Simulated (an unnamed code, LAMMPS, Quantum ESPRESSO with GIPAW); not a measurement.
# Si15F4O28: predicting 29Si parameters site by site

The model is an amorphous fluorine-doped silica of 47 atoms, Si15F4O28, relaxed by DFT.

```
Si F O
1.0
     9.13476   -0.21811   -0.04518
    -0.21811    9.27686   -0.26296
    -0.04518   -0.26296    8.41322
Si F O
15 4 28
Direct
  0.78383 0.28585 0.95474
  0.29887 0.39302 0.35202
  0.88649 0.01877 0.08578
  0.12089 0.82222 0.16245
  0.30073 0.94796 0.89269
  0.67681 0.80473 0.21710
  0.50358 0.74448 0.69253
  0.43394 0.25660 0.02235
  0.87438 0.56304 0.12762
  0.07339 0.59991 0.66282
  0.95652 0.38354 0.41196
  0.33773 0.44621 0.72875
  0.30879 0.70912 0.41189
  0.81728 0.13404 0.60051
  0.00023 0.91497 0.75263
  0.72971 0.79365 0.39551
  0.50418 0.79822 0.19588
  0.65615 0.07466 0.54956
  0.67595 0.76341 0.71174
  0.37228 0.34132 0.87146
  0.37945 0.30269 0.20515
  0.99364 0.73842 0.74109
  0.45913 0.58161 0.74122
  0.90189 0.94761 0.90815
  0.43559 0.86861 0.80799
  0.45462 0.77053 0.51030
  0.85708 0.45103 0.97018
  0.95346 0.48912 0.57346
  0.18592 0.66745 0.53885
  0.88132 0.19233 0.07410
  0.22042 0.83300 0.00559
  0.61321 0.27423 0.01290
  0.02101 0.96377 0.19219
  0.73145 0.96004 0.15774
  0.86269 0.46354 0.28034
  0.02296 0.66894 0.14120
  0.34046 0.55989 0.30871
  0.16993 0.98401 0.76722
  0.37047 0.09019 0.99135
  0.73488 0.66581 0.11681
  0.92313 0.99785 0.61034
  0.12119 0.35677 0.34380
  0.34513 0.37188 0.54253
  0.17487 0.50489 0.77473
  0.87590 0.23159 0.45763
  0.23394 0.82967 0.31194
  0.80187 0.22631 0.76995
```

Atoms are numbered through the whole cell, in this order.

```tsv
atom	surroundings	further	mean bond (Å)	bridge angle (°)
Si1	Q4	O4; next 4 Si	1.640	148
Si2	Q4	O4; next 4 Si	1.653	146
Si3	Q4	O4; next 4 Si	1.623	135
Si4	Q4	O4; next 4 Si	1.630	141
Si5	Q4	O4; next 4 Si	1.626	146
Si6	Q2	F2O2; next 2 Si	1.598	134
Si7	Q3	FO3; next 3 Si	1.612	143
Si8	Q4	O4; next 4 Si	1.643	163
Si9	Q4	O4; next 4 Si	1.634	142
Si10	Q4	O4; next 4 Si	1.619	143
Si11	Q4	O4; next 4 Si	1.632	144
Si12	Q4	O4; next 4 Si	1.648	147
Si13	Q4	O4; next 4 Si	1.619	140
Si14	Q3	FO3; next 3 Si	1.621	150
Si15	Q4	O4; next 4 Si	1.634	139
```

Q: Estimate the NMR parameters of these atoms (PBE; GIPAW shieldings, PAW field gradients).

σ_iso holds no macroscopic shape term. These nuclei have spin ½ and no quadrupolar coupling.

```tsv
atom	σ_iso (ppm)	span (ppm)
Si1	436.8	19.3
Si2	435.5	21.8
Si3	422.9	38.1
Si4	430.5	22.4
Si5	435.4	25.5
Si6	421.0	17.5
Si7	430.9	15.4
Si8	453.1	18.1
Si9	430.7	15.7
Si10	429.3	64.3
Si11	434.7	26.9
Si12	436.7	21.0
Si13	427.0	66.0
Si14	434.2	21.6
Si15	428.2	27.3
```

The mean 29Si shift (read from the shieldings) (their first shells also differ in F and O) doesn't fall clearly at every step from Q2 to Q4 here (-11.6 and -0.9 ppm per bridge), as the usual order would have it. Over the 12 sites of class Q4, σ_iso rises with the mean bridging angle, by 1.1 ppm for each degree (correlation +0.98). The shares of structural units belong to this one small cell, cooled at 10 K/ps, and are not those of a real glass. The response used a single k-point, (¼, ¼, ¼). In tests on three oxide cells of about 25 atoms that left errors of 1 to 3.5 ppm on Si and Al, under 1 ppm on B, Li and H and 5 to 12 ppm on O (r.m.s., against a shifted 2×2×2 mesh); other nuclei were not tested. Spans missed by up to 10 ppm on Si and Al and by tens of ppm on O, so none are given for anions. The reference line of 29Si has a scatter of 1.4 ppm.

Source: calculation with the unnamed code and Quantum ESPRESSO with GIPAW.

Wall times in the study that this comes from, which may hold more runs than are used here (PBE, Si15O28F4, 47 atoms), on shared hosts:

| program | run | k-mesh | cutoff | hardware | wall time |
| --- | --- | --- | --- | --- | --- |
| unnamed code | SCF and fields at the nuclei | 2×2×2 | 420 eV | 4 threads of Arm Neoverse V1 | 34 s |

Each time is that of one step. Some steps read the files of earlier runs, which need not all be listed here.

[Logs are printed without paths, hosts, clocks, repeated set-up lines and the standing remarks that a program may print on its own settings, such as how far it seeks lower states.]

[Hosts, paths, dates, database ids (printed as entryN), source tags and the programs' standing remarks are cut or masked in the printed files.]

[Where a shifted k mesh is named, it is that of the shielding runs; field gradients and relaxations by the unnamed code can have run on the unshifted mesh.]

[This study's Quantum ESPRESSO runs used a patched development version (8.0dev).]
